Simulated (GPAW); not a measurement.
# 1T-NiTe2 monolayer: work function by functional and basis, part 2 of 2

Wanted: work functions and dipole of 1T-NiTe2 monolayer, with the cost of each level.

GPAW 26.7.0; GPAW, PAW setups; layer in a repeated cell with vacuum, relaxation of atoms and in-plane cell (the session's first sound run).

So far, upper work function (eV): step 3 (plane waves, PBE) 4.46; step 4 (revPBE) 4.35; step 5 (LDA) 4.74; step 6 (RPBE) 4.35; step 7 (GPAW, PAW setups) 4.70.

### Step 8. Self-consistent run: xc = "vdW-DF2"

Level of this step: GPAW, PAW setups; slab in vacuum (GPAW).

The same geometry under vdW-DF2, to see how far the functional moves the levels against the vacuum (the van der Waals functionals take revPBE setups).

The input, run.py:

```python
import json
import numpy as np
from ase import Atoms
from gpaw import GPAW, PW

slab = Atoms(
    ['Te', 'Ni', 'Te'],
    positions=[
        [1.88181, 1.08646, 9.00000],
        [0.00000, -0.00000, 10.37575],
        [-0.00000, 2.17292, 11.75151]],
    cell=[[3.76362, -0.0, 0.0], [-1.88181, 3.25939, 0.0], [0.0, 0.0, 20.7515]],
    pbc=[True, True, False])

slab.calc = GPAW(mode=PW(400), xc='vdW-DF2', kpts={'size': (9, 9, 1), 'gamma': True},
                 occupations={'name': 'fermi-dirac', 'width': 0.05}, nbands='160%',
                 convergence={'density': 1e-05}, maxiter=200,
                 poissonsolver={'dipolelayer': 'xy'},
                 symmetry={'tolerance': 1e-3}, txt='slab.txt')
result = {}
energy = slab.get_potential_energy()
fermi = slab.calc.get_fermi_level()
v = slab.calc.get_electrostatic_potential().mean((0, 1)) - fermi
n = slab.calc.get_pseudo_density().mean((0, 1))
L = slab.cell[2, 2]
z = np.arange(len(v)) * L / len(v)
low, high = slab.positions[:, 2].min(), slab.positions[:, 2].max()
below, above = np.interp([low - 6.8, high + 6.8], z, v)
slopes = [np.interp(x, z, np.gradient(v, z)) for x in (low - 6.8, high + 6.8)]
eps = np.array([[slab.calc.get_eigenvalues(k, s) for k in range(len(slab.calc.get_ibz_k_points()))]
                for s in range(slab.calc.get_number_of_spins())]) - fermi
top, bottom = eps[eps < 0].max(), eps[eps > 0].min()
dipole = slab.get_dipole_moment()[2]
print(f'energy {energy:.4f} eV, Fermi level {fermi:.4f} eV, dipole {dipole:.5f} e A')
print(f'potential 6.8 A off the faces, from the Fermi level: lower {below:.4f} eV, upper {above:.4f} eV')
print(f'slope of the potential there: lower {slopes[0]:.5f}, upper {slopes[1]:.5f} eV/A')
print(f'nearest levels on the mesh: {top:.4f} and {bottom:.4f} eV')
print('magnetic moment', round(slab.get_magnetic_moment(), 3))
result.update(energy=energy, fermi=fermi, dipole=dipole, below=below, above=above, slopes=slopes, edges=[top, bottom],
              z=z.tolist(), v=v.tolist(), n=n.tolist(), positions=slab.positions.tolist(),
              forces=slab.get_forces(apply_constraint=False).tolist(), moments=slab.get_magnetic_moments().tolist())
json.dump(result, open('result.json', 'w'))
```

Started as:

```console
> OMP_NUM_THREADS=1 OPENBLAS_NUM_THREADS=1 python run.py
```

The program printed:

```text
energy -273.5633 eV, Fermi level -1.4096 eV, dipole -0.00049 e A
potential 6.8 A off the faces, from the Fermi level: lower 4.8372 eV, upper 4.8359 eV
slope of the potential there: lower 0.00003, upper -0.00003 eV/A
nearest levels on the mesh: -0.0438 and 0.0800 eV
magnetic moment 0.0
```

Wall time 30 s (1 thread of Intel Xeon Platinum 8559C (Emerald Rapids), shared host); peak memory 0.36 GiB.

This step gave:

- levels nearest the Fermi level on the mesh: -0.04383, 0.07999 eV from the Fermi level
- upper work function: 4.836 eV
- lower work function: 4.837 eV

Table of electrostatic potential energy of an electron (without an applied field's), less the Fermi level, planar mean by z:

z (Å), electrostatic potential energy of an electron (without an applied field's), less the Fermi level, planar mean (eV) and a bar from the least value:
```
      0.0        4.8 ##############################
      0.5        4.8 ##############################
      1.0        4.8 ##############################
      1.5        4.8 ##############################
      2.0        4.8 ##############################
      2.5        4.8 ##############################
      3.0        4.8 ##############################
      3.5        4.8 ##############################
      4.0        4.8 ##############################
      4.5        4.8 ##############################
      5.0        4.8 ##############################
      5.5        4.8 ##############################
      6.0        4.8 ##############################
      6.5        4.7 ##############################
      7.0        4.5 ##############################
      7.5        3.7 #############################
      8.0        0.9 #########################
      8.5       -8.0 #############
      9.0      -18.4 
      9.5       -9.8 ###########
     10.0       -6.5 ###############
     10.5       -8.1 #############
     11.0       -6.5 ###############
     11.5      -15.4 ####
     12.0      -14.9 ####
     12.5       -2.5 ####################
     13.0        2.7 ###########################
     13.5        4.2 #############################
     14.0        4.7 ##############################
     14.5        4.8 ##############################
     15.0        4.8 ##############################
     15.5        4.8 ##############################
     16.0        4.8 ##############################
     16.5        4.8 ##############################
     17.0        4.8 ##############################
     17.5        4.8 ##############################
     18.0        4.8 ##############################
     18.5        4.8 ##############################
     19.0        4.8 ##############################
     19.5        4.8 ##############################
     20.0        4.8 ##############################
     20.5        4.8 ##############################
```

The upper face's work function is 4.836 eV, against 4.463 eV in the first plane-wave PBE run at this geometry.

### Step 9. Real-space grid: mode = "fd"

A real-space grid is a second complete basis, so it checks the plane-wave result.

run.py, as its differences from that of step 8:

```diff
@@ -3,3 +3,3 @@
 from ase import Atoms
-from gpaw import GPAW, PW
+from gpaw import GPAW
 
@@ -14,3 +14,3 @@
 
-slab.calc = GPAW(mode=PW(400), xc='vdW-DF2', kpts={'size': (9, 9, 1), 'gamma': True},
+slab.calc = GPAW(mode='fd', h=0.18, xc='PBE', kpts={'size': (9, 9, 1), 'gamma': True},
                  occupations={'name': 'fermi-dirac', 'width': 0.05}, nbands='160%',
```

The program printed:

```text
energy -14.2025 eV, Fermi level -4.4665 eV, dipole 0.00009 e A
potential 6.8 A off the faces, from the Fermi level: lower 4.4672 eV, upper 4.4659 eV
slope of the potential there: lower -0.00000, upper 0.00000 eV/A
nearest levels on the mesh: -0.0531 and 0.0694 eV
magnetic moment 0.0
```

The job ended after 85 s (1 thread; peak memory 0.55 GiB).

Numbers from this step:

```yaml
dipole_along_the_normal: 9.01e-5 e·Å
levels_nearest_the_fermi_level_on_the_mesh: -0.05307, 0.06943 eV from the Fermi level
upper_work_function: 4.466 eV
lower_work_function: 4.467 eV
```

The electrostatic potential energy of an electron (without an applied field's), less the Fermi level, planar mean by z:

```tsv
z (Å)	electrostatic potential energy of an electron (without an applied field's), less the Fermi level, planar mean (eV)
0	4.47
1	4.47
2	4.47
3	4.47
4	4.47
5	4.47
6	4.45
7	4.21
8	0.779
9	-18.3
10	-6.33
11	-6.23
12	-14.8
13	2.55
14	4.33
15	4.46
16	4.47
17	4.47
18	4.47
19	4.47
20	4.47
```

The upper face's work function is 4.466 eV, against 4.463 eV in the first plane-wave PBE run at this geometry.

### Step 10. Atomic orbitals: mode = "lcao"

Atom-centred orbitals end a few angstrom from the surface, which tests how much the density's tail matters.

run.py, as its differences from that of step 9:

```diff
@@ -14,4 +14,4 @@
 
-slab.calc = GPAW(mode='fd', h=0.18, xc='PBE', kpts={'size': (9, 9, 1), 'gamma': True},
-                 occupations={'name': 'fermi-dirac', 'width': 0.05}, nbands='160%',
+slab.calc = GPAW(mode='lcao', basis='dzp', h=0.18, xc='PBE', kpts={'size': (9, 9, 1), 'gamma': True},
+                 occupations={'name': 'fermi-dirac', 'width': 0.05}, nbands='120%',
                  convergence={'density': 1e-05}, maxiter=200,
```

The program printed:

```text
energy -12.5844 eV, Fermi level -4.2854 eV, dipole 0.00009 e A
potential 6.8 A off the faces, from the Fermi level: lower 4.2860 eV, upper 4.2848 eV
slope of the potential there: lower -0.00000, upper -0.00000 eV/A
nearest levels on the mesh: -0.0262 and 0.0266 eV
magnetic moment 0.0
```

Wall time 54 s (1 thread); peak memory 0.31 GiB.

This step gave:

| Quantity | Value |
| --- | --- |
| dipole along the normal | 9.03e-5 e·Å |
| levels nearest the Fermi level on the mesh | -0.02623, 0.02664 eV from the Fermi level |
| upper work function | 4.285 eV |
| lower work function | 4.286 eV |

The upper face's work function is 4.285 eV, against 4.463 eV in the first plane-wave PBE run at this geometry.

### Step 11. All levels side by side

Times are for 1 thread of Intel Xeon Platinum 8559C (Emerald Rapids), shared host. The series side by side:

```tsv
no.	run	upper work function (eV)	lower work function (eV)	time	memory (GiB)
1	pw	4.463	4.465	22 s	0.21
2	revPBE	4.354	4.355	23 s	0.21
3	LDA	4.739	4.740	21 s	0.2
4	RPBE	4.352	4.353	23 s	0.21
5	optPBE vdW	4.696	4.697	35 s	0.36
6	vdW DF2	4.836	4.837	30 s	0.36
7	fd	4.466	4.467	85 s	0.55
8	lcao	4.285	4.286	54 s	0.31
```

### Step 12. Side by side

Results and costs are gathered.

This step: comparison of work functions, dipole and cost (GPAW 26.7.0).

Ladder, by row:

```tsv
step	code	work function, upper (eV)	work function, lower (eV)	dipole (e Å)	wall time (s)	peak memory (GiB)	threads
pw	GPAW	4.463	4.465	-4.93e-4	22.06	0.21	1
revPBE	GPAW	4.354	4.355	-4.91e-4	22.97	0.21	1
LDA	GPAW	4.739	4.74	-5.02e-4	21.36	0.2	1
RPBE	GPAW	4.352	4.353	-4.90e-4	23.02	0.21	1
optPBE-vdW	GPAW	4.696	4.697	-4.91e-4	34.65	0.36	1
vdW-DF2	GPAW	4.836	4.837	-4.91e-4	30.09	0.36	1
fd	GPAW	4.466	4.467	9.01e-5	85.27	0.55	1
lcao	GPAW	4.285	4.286	9.03e-5	54.4	0.31	1
```

### Step 13. A changed run

One more run, with changed settings.

This step: GPAW, PAW setups; slab in vacuum (GPAW 26.7.0).

run.py, as its differences from that of step 10:

```diff
@@ -3,3 +3,3 @@
 from ase import Atoms
-from gpaw import GPAW
+from gpaw import GPAW, PW
 
@@ -14,5 +14,5 @@
 
-slab.calc = GPAW(mode='lcao', basis='dzp', h=0.18, xc='PBE', kpts={'size': (9, 9, 1), 'gamma': True},
-                 occupations={'name': 'fermi-dirac', 'width': 0.05}, nbands='120%',
-                 convergence={'density': 1e-05}, maxiter=200,
+slab.calc = GPAW(mode=PW(400), xc='PBE', kpts={'size': (1, 1, 1), 'gamma': True},
+                 occupations={'name': 'fermi-dirac', 'width': 0.05}, nbands='160%',
+                 convergence={'density': 1e-05}, maxiter=100,
                  poissonsolver={'dipolelayer': 'xy'},
```

The program printed:

```text
energy -2.8729 eV, Fermi level -1.5016 eV, dipole -0.00049 e A
potential 6.8 A off the faces, from the Fermi level: lower 5.3837 eV, upper 5.3825 eV
slope of the potential there: lower 0.00008, upper -0.00008 eV/A
nearest levels on the mesh: -0.5421 and 0.5421 eV
magnetic moment 0.0
```

Run time: 5.6 s. Hardware: 1 thread; peak memory 0.17 GiB.

The run finished. A setting was moved off its sound value on purpose, so it serves as a test and not as the result.

The fault put into the input: one k-point (kpts = [1, 1]).

The two runs compared:

```tsv
quantity	this run	sound run	difference
upper work function (eV)	5.3825	4.4634	0.919
lower work function (eV)	5.3837	4.4646	0.919
```

The two runs differ clearly in the upper work function: 5.38 eV against 4.46 eV.

### Step 14. What came out

```yaml
work_function_both_faces: 4.46 eV
dipole_along_the_normal: -4.9e-4 e Å, near the numerical noise
```

With plane waves and PBE the work function is 4.46 eV on the upper face and 4.46 eV on the lower. Over the sound runs of the table the upper face's work function spans 4.285 (lcao) to 4.836 eV (vdW-DF2). Atomic orbitals miss the plane-wave value by -0.18 eV, since they describe the tail of the density in the vacuum poorly. The small printed dipole stands for a step of 7.3 meV from the lower to the upper face, and the probes find -1.3 meV; values this small are near the numerical noise of both. The runs had no spin polarisation, so a magnetic state, which thin layers of d-metal atoms can have, wasn't tested. The layer's cell and atoms come from the relaxation; spin-orbit coupling and temperature are left out.

[Logs are printed without paths, hosts, clocks, repeated set-up lines and the standing remarks that a program may print on its own settings, such as how far it seeks lower states.]

[Hosts, paths, dates, database ids (printed as entryN), source tags and the programs' standing remarks are cut or masked in the printed files.]
